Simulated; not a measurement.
## GaSb monolayer under uniaxial strain along a, the zigzag direction, with the width clamped

Wanted: the shifts of the zone-centre modes of GaSb monolayer with strain.

Calculated with an electronic-structure code; DFT LDA, scalar-relativistic, plane waves, PAW; PAW set soft_1.

## (1) Starting point

The cell holds 2 atoms: 1 Ga and 1 Sb. Its edges and angles: a = 4.400 Å, b = 4.400 Å, c = 25.200 Å, α = 90.0°, β = 90.0°, γ = 120.0°. Vacuum lies along c. The height across the vacuum is the one that the program set for its solve, not the one typed.

## (2) Relaxation

Harmonic phonons are second derivatives at a point where the forces vanish, and they are wanted at zero stress, so atoms and cell are relaxed first. The program lengthens the typed cell of 20.0 Å along the normal to 25.2 Å, as its cut-off of the electrostatics needs, and moves no atom.

Input file input.yaml:

```yaml
crystal:
  lattice:
    - [4.4, 0.0, 0.0]
    - [-2.2, 3.81051, 0.0]
    - [0.0, 0.0, 20.0]
  atoms:
    - { symbol: Ga, position: [0.333333, 0.666667, 0.5175] }
    - { symbol: Sb, position: [0.666667, 0.333333, 0.4825] }
  periodic: [true, true, false]
kpoints:
  mp_grid: { grid: [9, 9, 1] }
hamiltonian:
  xc: lda
  pseudopotentials: { kind: paw, paw: { folder: soft_1 }, xc_functional: pbe }
scf:
  occupations: { method: gaussian, width: 0.02 }
output:
  forces: true
  stress: true
  eigenvalues: true
relax:
  adjacent_minimum: "off"
  f_tol: 0.005
  max_steps: 80
  cell: { stress_2d_tol: 0.02 }
```

Run with:

```sh
$ dft run input.yaml --threads 4 --pin off --max-ram 16384MiB --backend cpu --events-out ev --progress --plain --runs-dir out
```

Numbers of over 12 decimals in the logs are rounded to 6 here.

The log of the run:

```text
Warning: crystal.periodic: the lattice vector that does not repeat stood 0.000° off the slab's normal, 20.000 Å along it as the deck builds it. The run solves the slab on a vector along the normal, 25.200 Å long, with every atom where it was (on the deck's vector they left 19.30 Å outside them, and the widest stretch free of ions among them is 0.70 Å). A fractional position that the run reports is one of the run's ce [...]
Warning: the atoms were moved onto the symmetric positions of the space group found under crystal.symmetry.tolerance 1.0e-5 (fractional; no operation is sought that the atoms, as they stand in a round, miss by more than twice it, and no atom is moved by as much as it), and the run uses the moved positions. Before a round's move an operation carried an atom to 4.40e-6 Å from where it should land, the largest such dist [...]
crystal.periodic: the lattice vector that does not repeat stood 0.000° off the slab's normal, 20.000 Å along it as the deck builds it. The run solves the slab on a vector along the normal, 25.200 Å long, with every atom where it was (on the deck's vector they left 19.30 Å outside them, and the widest stretch free of ions among them is 0.70 Å). A fractional position that the run reports is one of the run's cell, which [...]
Engine: dft, aarch64-unknown-linux-gnu
Pseudopotentials: kind: paw
Pseudopotential: Ga, paw, valence charge 13, recommended cutoff 420 eV (normal), soft_1/Ga.paw
Pseudopotential: Sb, paw, valence charge 15, recommended cutoff 420 eV (normal), soft_1/Sb.paw
Functional definition: SPW92
  exchange = slater_x
  correlation = pw_c
Crystal: 2 atoms, lattice volume = 422.509 Å³
Basis set: ecut = 420 eV, 8347 PW (Γ)
Bands: 18, of which v1, the nominal top of the filled ones, is band 14 counted from 1 (13 counted from 0)
Symmetry: 6 space group operations
Space group: P3m1 (ITA 156), of the structure as read, at distance tolerance 7.5e-5 Å
k-points: 12 of 81 (time reversal used)
Non-local potential: Ga, projectors of the file, l = 0: 2, l = 1: 2, l = 2: 3, l = 3: 1
Non-local potential: Sb, projectors of the file, l = 0: 2, l = 1: 2, l = 2: 2, l = 3: 1
PAW form: soft (Blöchl's): semilocal exchange-correlation on the pseudo side does not see the compensation charge
PAW frozen core: Ga, regenerated for the run's functional, and the local potential with it (the file was generated under x = pbe(κ = 0.804, μ = 0.219515), c = pbe(β = 0.066725))
PAW frozen core: Sb, regenerated for the run's functional, and the local potential with it (the file was generated under x = pbe(κ = 0.804, μ = 0.219515), c = pbe(β = 0.066725))
PAW one-centre angular grid: Ga, 590 points (default); XC on 64 Gauss nodes
PAW one-centre angular grid: Sb, 590 points (default); XC on 64 Gauss nodes
Initial density: superposition of atomic densities (neutral atoms: chi_scale 0, normalization atom)
Initial wavefunctions: pseudopotential atomic-orbital guess
Functional: x = slater, c = lda
iter 1 solved again at ethr=2.13e-3 eV; its pass at ethr=3.10e-3 eV (dr2=5.95e-1 eV) is discarded
SCF iter   1: F=—  HF=-10042.196468 eV  |F-HF|=—  |Δ(HF+E_count)|=         —  Δρ=9.69e-3  dr2=5.94e-1  ethr=2.13e-3  ⟨swp⟩=1.5  Hψ=1843  notcnv=0
preconditioner: auto → Resta (q_TF=auto, 1.736 Å⁻¹)  ε∞=1.3  [insulator: Δε(μ)=0.608 eV  Ē_g=13.612 eV  σ=0.020 eV  W_gap=1.00  n_scr=42 (ndim 8)  ℏωp=7.7 eV  f_vac=0.784  D(μ)=0.00/eV (n_scr^D=0)  ε∞_Penn≈1.3  vacuum switching on, ρ_ref=1.3e-2 e/Å³]
SCF iter   2: F=—  HF=-10042.060437 eV  |F-HF|=—  |Δ(HF+E_count)|=   1.36e-1  Δρ=4.95e-3  dr2=2.15e-1  ethr=2.12e-3  ⟨swp⟩=5.7  Hψ=498  notcnv=0  defer=1
SCF iter   3: F=—  HF=-10042.048531 eV  |F-HF|=—  |Δ(HF+E_count)|=   1.19e-2  Δρ=3.01e-3  dr2=1.78e-1  ethr=7.68e-4  ⟨swp⟩=5.3  Hψ=627  notcnv=0
SCF iter   4: F=—  HF=-10042.016684 eV  |F-HF|=—  |Δ(HF+E_count)|=   3.18e-2  Δρ=6.97e-4  dr2=1.33e-3  ethr=6.36e-4  ⟨swp⟩=3.9  Hψ=407  notcnv=0
SCF iter   5: F=—  HF=-10042.016462 eV  |F-HF|=—  |Δ(HF+E_count)|=   2.23e-4  Δρ=3.87e-4  dr2=2.63e-4  ethr=4.74e-6  ⟨swp⟩=4.2  Hψ=624  notcnv=0
SCF iter   6: F=—  HF=-10042.016433 eV  |F-HF|=—  |Δ(HF+E_count)|=   2.83e-5  Δρ=5.69e-5  dr2=8.29e-6  ethr=9.38e-7  ⟨swp⟩=2.2  Hψ=338  notcnv=0
SCF iter   7: F=—  HF=-10042.016461 eV  |F-HF|=—  |Δ(HF+E_count)|=   2.75e-5  Δρ=1.22e-5  dr2=6.00e-7  ethr=2.96e-8  ⟨swp⟩=3.0  Hψ=434  notcnv=0
SCF iter   8: F=-10042.016461 eV  HF=-10042.016461 eV  |F-HF|=9.91e-9  |Δ(HF+E_count)|=   1.51e-7  Δρ=3.14e-6  dr2=2.70e-8  ethr=3.57e-10  ⟨swp⟩=11.2  Hψ=1366  notcnv=0
SCF 1 converged in 8 iterations: F = -10042.016461 eV  dr2 = 2.70e-8
  greatest PAW one-centre occupation: 0.996 electrons in one spin orbital (limit 2), on the Sb atom at site 1 (counted from 0), in its partial waves of l = 2
relax step   1: F+E_penalty+E_count = -10042.01646086 eV  Δ(F+E_penalty+E_count) = +0.000e0 eV  max|allowed force component| = 2.850e-1 eV/Å  Δτ_max = 0.0000 Å  P = -1.779 N/m  Ω = 422.509 Å³  fix = [c, alpha, beta]  reactions: c +0.000 N/m  (8 SCF iters, dr2 threshold 1.00e-7 eV, accepted)
Crystal: 2 atoms, lattice volume = 407.250 Å³
Basis set: ecut = 420 eV, 7963 PW (Γ)
Initial density: handed on by an earlier stage of this run
Initial wavefunctions: those handed on with the density
iter 1 solved again at ethr=1.97e-5 eV; its pass at ethr=3.10e-3 eV (dr2=5.51e-3 eV) is discarded
SCF iter   1: F=—  HF=-10042.073090 eV  |F-HF|=—  |Δ(HF+E_count)|=         —  Δρ=1.59e-3  dr2=5.28e-3  ethr=1.97e-5  ⟨swp⟩=4.0  Hψ=1863  notcnv=0
preconditioner: auto → Resta (q_TF=auto, 1.746 Å⁻¹)  ε∞=1.3  [insulator: Δε(μ)=0.618 eV  Ē_g=13.978 eV  σ=0.020 eV  W_gap=1.00  n_scr=32 (ndim 8)  ℏωp=7.8 eV  f_vac=0.800  D(μ)=0.00/eV (n_scr^D=0)  ε∞_Penn≈1.3  vacuum switching on, ρ_ref=1.4e-2 e/Å³]
SCF iter   2: F=—  HF=-10042.072220 eV  |F-HF|=—  |Δ(HF+E_count)|=   8.69e-4  Δρ=7.42e-4  dr2=1.36e-3  ethr=1.89e-5  ⟨swp⟩=3.8  Hψ=378  notcnv=0  defer=1
SCF iter   3: F=—  HF=-10042.072342 eV  |F-HF|=—  |Δ(HF+E_count)|=   1.21e-4  Δρ=3.05e-4  dr2=1.44e-3  ethr=4.87e-6  ⟨swp⟩=4.3  Hψ=532  notcnv=0
SCF iter   4: F=—  HF=-10042.072105 eV  |F-HF|=—  |Δ(HF+E_count)|=   2.36e-4  Δρ=7.18e-5  dr2=4.56e-5  ethr=4.87e-6  ⟨swp⟩=3.9  Hψ=403  notcnv=0
SCF iter   5: F=—  HF=-10042.072131 eV  |F-HF|=—  |Δ(HF+E_count)|=   2.58e-5  Δρ=3.21e-5  dr2=1.94e-6  ethr=1.63e-7  ⟨swp⟩=2.9  Hψ=399  notcnv=0
SCF iter   6: F=—  HF=-10042.072132 eV  |F-HF|=—  |Δ(HF+E_count)|=   6.29e-7  Δρ=7.25e-6  dr2=1.19e-7  ethr=7.14e-10  ⟨swp⟩=8.5  Hψ=1456  notcnv=0
SCF iter   7: F=-10042.072132 eV  HF=-10042.072132 eV  |F-HF|=3.20e-9  |Δ(HF+E_count)|=   2.24e-8  Δρ=2.66e-6  dr2=1.24e-8  ethr=4.26e-10  ⟨swp⟩=5.0  Hψ=835  notcnv=0
SCF 2 converged in 7 iterations: F = -10042.072132 eV  dr2 = 1.24e-8
relax step   2: F+E_penalty+E_count = -10042.07213165 eV  Δ(F+E_penalty+E_count) = -5.567e-2 eV  max|allowed force component| = 1.088e-1 eV/Å  Δτ_max = 0.0608 Å  P = -0.558 N/m  Ω = 407.250 Å³  energy of the carried Pulay correction = +2.266e-4 eV  fix = [c, alpha, beta]  reactions: c +0.000 N/m  (7 SCF iters, dr2 threshold 2.00e-7 eV, accepted)
Crystal: 2 atoms, lattice volume = 398.939 Å³
Basis set: ecut = 420 eV, 7759 PW (Γ)
iter 1 solved again at ethr=8.32e-6 eV; its pass at ethr=3.10e-3 eV (dr2=2.33e-3 eV) is discarded
SCF iter   1: F=—  HF=-10042.083181 eV  |F-HF|=—  |Δ(HF+E_count)|=         —  Δρ=6.85e-4  dr2=2.38e-3  ethr=8.32e-6  ⟨swp⟩=3.8  Hψ=1786  notcnv=0
preconditioner: auto → Resta (q_TF=auto, 1.752 Å⁻¹)  ε∞=1.3  [insulator: Δε(μ)=0.893 eV  Ē_g=14.051 eV  σ=0.020 eV  W_gap=1.00  n_scr=32 (ndim 8)  ℏωp=7.9 eV  f_vac=0.798  D(μ)=0.00/eV (n_scr^D=0)  ε∞_Penn≈1.3  vacuum switching on, ρ_ref=1.4e-2 e/Å³]
SCF iter   2: F=—  HF=-10042.082275 eV  |F-HF|=—  |Δ(HF+E_count)|=   9.06e-4  Δρ=3.08e-4  dr2=3.05e-4  ethr=8.32e-6  ⟨swp⟩=2.1  Hψ=310  notcnv=0
SCF iter   3: F=—  HF=-10042.082188 eV  |F-HF|=—  |Δ(HF+E_count)|=   8.72e-5  Δρ=8.29e-5  dr2=9.67e-5  ethr=1.09e-6  ⟨swp⟩=3.2  Hψ=423  notcnv=0
SCF iter   4: F=—  HF=-10042.082203 eV  |F-HF|=—  |Δ(HF+E_count)|=   1.51e-5  Δρ=3.96e-5  dr2=1.55e-5  ethr=3.45e-7  ⟨swp⟩=3.0  Hψ=347  notcnv=0
SCF iter   5: F=—  HF=-10042.082201 eV  |F-HF|=—  |Δ(HF+E_count)|=   1.90e-6  Δρ=1.23e-5  dr2=5.94e-7  ethr=5.52e-8  ⟨swp⟩=3.2  Hψ=375  notcnv=0
SCF iter   6: F=-10042.082201 eV  HF=-10042.082201 eV  |F-HF|=4.89e-9  |Δ(HF+E_count)|=   5.24e-8  Δρ=4.36e-6  dr2=7.25e-8  ethr=7.14e-10  ⟨swp⟩=10.6  Hψ=1322  notcnv=0
SCF 3 converged in 6 iterations: F = -10042.082201 eV  dr2 = 7.25e-8
relax step   3: F+E_penalty+E_count = -10042.08220136 eV  Δ(F+E_penalty+E_count) = -1.007e-2 eV  max|allowed force component| = 5.985e-2 eV/Å  Δτ_max = 0.0232 Å  P = -0.021 N/m  Ω = 398.939 Å³  energy of the carried Pulay correction = +3.536e-4 eV  fix = [c, alpha, beta]  reactions: c -0.000 N/m  (6 SCF iters, dr2 threshold 2.00e-7 eV, accepted)
[...]
relax step   4: F+E_penalty+E_count = -10042.08308632 eV  Δ(F+E_penalty+E_count) = -8.850e-4 eV  max|allowed force component| = 5.408e-3 eV/Å  Δτ_max = 0.0149 Å  P = -0.005 N/m  Ω = 397.639 Å³  energy of the carried Pulay correction = +3.736e-4 eV  fix = [c, alpha, beta]  reactions: c -0.000 N/m  (5 SCF iters, dr2 threshold 2.00e-7 eV, accepted)
[...]
relax step   5: F+E_penalty+E_count = -10042.08308920 eV  Δ(F+E_penalty+E_count) = -2.883e-6 eV  max|allowed force component| = 2.594e-3 eV/Å  Δτ_max = 0.0016 Å  P = -0.000 N/m  Ω = 397.708 Å³  energy of the carried Pulay correction = +3.726e-4 eV  fix = [c, alpha, beta]  reactions: c -0.000 N/m  (6 SCF iters, dr2 threshold 1.83e-9 eV, accepted)
Initial wavefunctions: pseudopotential atomic-orbital guess (no wavefunctions were taken with the density)
iter 1 solved again at ethr=5.86e-7 eV; its pass at ethr=3.10e-3 eV (dr2=1.64e-4 eV) is discarded
SCF iter   1: F=—  HF=-10042.082786 eV  |F-HF|=—  |Δ(HF+E_count)|=         —  Δρ=2.21e-5  dr2=6.87e-7  ethr=5.86e-7  ⟨swp⟩=5.3  Hψ=2420  notcnv=0
preconditioner: auto → Resta (q_TF=auto, 1.753 Å⁻¹)  ε∞=1.3  [insulator: Δε(μ)=1.016 eV  Ē_g=13.998 eV  σ=0.020 eV  W_gap=1.00  n_scr=32 (ndim 8)  ℏωp=7.9 eV  f_vac=0.798  D(μ)=0.00/eV (n_scr^D=0)  ε∞_Penn≈1.3  vacuum switching on, ρ_ref=1.4e-2 e/Å³]
SCF iter   2: F=—  HF=-10042.082737 eV  |F-HF|=—  |Δ(HF+E_count)|=   4.89e-5  Δρ=1.48e-5  dr2=3.99e-7  ethr=2.45e-9  ⟨swp⟩=3.6  Hψ=521  notcnv=0
SCF iter   3: F=—  HF=-10042.082737 eV  |F-HF|=—  |Δ(HF+E_count)|=   2.33e-8  Δρ=3.99e-6  dr2=3.02e-7  ethr=1.42e-9  ⟨swp⟩=3.0  Hψ=461  notcnv=0
SCF iter   4: F=—  HF=-10042.082737 eV  |F-HF|=—  |Δ(HF+E_count)|=   6.10e-8  Δρ=1.57e-6  dr2=6.53e-8  ethr=1.08e-9  ⟨swp⟩=3.2  Hψ=386  notcnv=0
SCF iter   5: F=—  HF=-10042.082737 eV  |F-HF|=—  |Δ(HF+E_count)|=   1.31e-8  Δρ=4.28e-7  dr2=3.48e-10  ethr=2.33e-10  ⟨swp⟩=3.2  Hψ=333  notcnv=0
SCF iter   6: F=—  HF=-10042.082737 eV  |F-HF|=—  |Δ(HF+E_count)|=  1.64e-10  Δρ=1.47e-7  dr2=3.98e-11  ethr=1.24e-12  ⟨swp⟩=3.2  Hψ=431  notcnv=0
SCF iter   7: F=-10042.082737 eV  HF=-10042.082737 eV  |F-HF|=1.46e-11  |Δ(HF+E_count)|=  2.18e-11  Δρ=3.70e-8  dr2=2.30e-12  ethr=1.00e-12  ⟨swp⟩=9.5  Hψ=1500  notcnv=0
SCF 6 converged in 7 iterations: F = -10042.082737 eV  dr2 = 2.30e-12
relax step   6: F+E_penalty+E_count = -10042.08273675 eV  Δ(F+E_penalty+E_count) = +3.525e-4 eV  max|allowed force component| = 2.568e-3 eV/Å  Δτ_max = 0.0000 Å  P = -0.001 N/m  Ω = 397.708 Å³  fix = [c, alpha, beta]  reactions: c -0.000 N/m  stress off target by 1.30e-3 N/m on what of the cell is left free  SCF on the basis re-selected at this cell (its energy is not comparable with the rows above)  (7 SCF iters)
basis re-selected at this cell: Δ(F+E_penalty+E_count) = +3.525e-4 eV, ΔP = -0.001 N/m vs the last step (what re-selecting the basis moved, of the pressure what is left beyond the Pulay correction that the steps carried, after the strain that the cell walked since its last selection, with what the two solves' SCF thresholds leave and, on support functions, any second-order correction that the steps lacked; it is no m [...]
SCF converged after 7 iterations
Free energy (F): -10042.082737 eV
Harris-Foulkes:  -10042.082737 eV  (|F-HF|=1.46e-11)
Internal energy: -10042.082737 eV  (E = F + TS)
E sigma→0 (E₀):  -10042.082737 eV
Fermi energy:    -4.655932 eV
--- Per-component energies (eV) ---
  E_band       = -603.350737
  E_kinetic    = 276.106212
  E_local      = -28381.323422  (includes V_loc(G=0)·N_el)
  E_nonlocal   = 301.200434
  E_hartree    = 14056.384428
  E_xc         = -160.488480
  E_vxc        = -146.147747  (∫ρ·V_xc dr)
  E_paw        = -6308.698762  (= ΣΔE_a)
  E_vpaw       = -765.954962  (= ΣTr[D̂ρ^β])
  E_aug_tail   = -0.000082  (compensation charges beyond the density's cutoff)
  E_ewald      = 10172.449643
  E_core_change = 2.287292  (= ΣΔE_core)
  E_smearing   = -0.000000  (= −TS)
  E_closure    = -0.000000  (closes the sum)
  Σ components = -10042.082737   (vs F -10042.082737, Δ=0.00e0)
--- Forces (eV/Å), atoms counted from 1 ---
  atom   1  Ga    -0.00000000     0.00000000     0.00252642
  atom   2  Sb     0.00000000     0.00000000    -0.00260874
  max |Σ_I F_I| component: 8.23e-5 eV/Å
--- 2D stress c σ (N/m, compression-positive) ---
       -0.001304      -0.000000      -0.000000
       -0.000000      -0.001304      -0.000000
       -0.000000      -0.000000      -0.000000
  P = ½ c Tr σ = -0.0013 N/m
--- Band table (eV; the first three rows and the last of 12) ---
  k-point 0: bands = [... 10 lower, -15.4295, -7.6988, -5.1640, -5.1640, -4.1481, -2.1134, -0.8444, -0.8444]
  k-point 1: bands = [... 10 lower, -15.3127, -7.7939, -6.2654, -5.4093, -3.1082, -2.0415 (-2.0415°), -0.9429, -0.3849]
  k-point 2: bands = [... 10 lower, -14.9723, -8.6977, -6.6810, -5.9020, -2.8811, -2.0286, -0.3621, 0.2606]
  k-point 11: bands = [... 10 lower, -13.5192, -11.2677, -8.2097, -5.1724, -3.8655, -0.4203, 0.9778, 1.4927]
  ° read free of the cell's end (the report's vacuum.weakly_bound_levels)
--- Relaxed structure (5 steps of the walk, 5 accepted, 1 SCFs on fresh bases) ---
  F+E_penalty+E_count = -10042.08273675 eV   max|allowed force component| = 2.568e-3 eV/Å   (the final SCF, on the basis selected at the relaxed cell)
  cell:  # Å, volume = 397.7083 Å³
    - [4.268907, 0, 0]
    - [-2.134454, 3.696982, 0]
    - [0, 0, 25.2]
  atoms:
    - { symbol: Ga, position: [0.333333, 0.666667, 0.409750] }
    - { symbol: Sb, position: [0.666667, 0.333333, 0.383901] }
```

Elapsed: 19 s, on 4 threads of Arm Neoverse V1, shared host; peak memory 0.63 GiB; 71 s of CPU time.

Relaxation path:

```csv
step,energy less that of the first step (eV),largest force component (eV/Å),volume (Å³)
1,0.0000,0.2850,422.51
2,-0.0557,0.1088,407.25
3,-0.0657,0.0598,398.94
4,-0.0666,0.0054,397.64
5,-0.0666,0.0026,397.71
6*,-0.0663,0.0026,397.71
```

Relaxation steps marked * repeat the geometry before them on a plane-wave basis chosen anew for their cell, so energy and pressure can jump there.

Forces are held to the 6 operations that the run works with; a distortion that breaks them can't arise in this run.

```csv
cell as run,before,after,change
a (Å),4.400,4.269,-3.0 %
b (Å),4.400,4.269,-3.0 %
```

The atoms that moved most (Å, along periodic axes as changes of fractional coordinates times the final cell, across vacuum about the mean position):

```csv
atom,dx,dy,dz,length
Ga1,0.000,0.000,-0.024,0.024
Sb2,0.000,0.000,0.024,0.024
```

Final coordinates:

```cif
data_structure
_symmetry_space_group_name_H-M 'P 1'
_symmetry_Int_Tables_number 1
_cell_length_a 4.2689
_cell_length_b 4.2689
_cell_length_c 25.2000
_cell_angle_alpha 90.000
_cell_angle_beta 90.000
_cell_angle_gamma 120.000
_cell_volume 397.71
loop_
_atom_site_label
_atom_site_type_symbol
_atom_site_fract_x
_atom_site_fract_y
_atom_site_fract_z
_atom_site_occupancy
Ga1 Ga 0.33333 0.66667 0.40975 1
Sb2 Sb 0.66667 0.33333 0.38390 1
```

Numbers from this step:

| Item | Value |
| --- | --- |
| gap on the k-mesh | 1.016 eV |
| area per atom | 7.891 Å² |

The relaxation ends with a largest force component of 0.0026 eV/Å.

(Part 1 of 3 ends here.)

[Logs are printed without paths, hosts, clocks, repeated set-up lines and the standing remarks that a program may print on its own settings, such as how far it seeks lower states.]

[Hosts, paths, dates, database ids (printed as entryN), source tags and the programs' standing remarks are cut or masked in the printed files.]
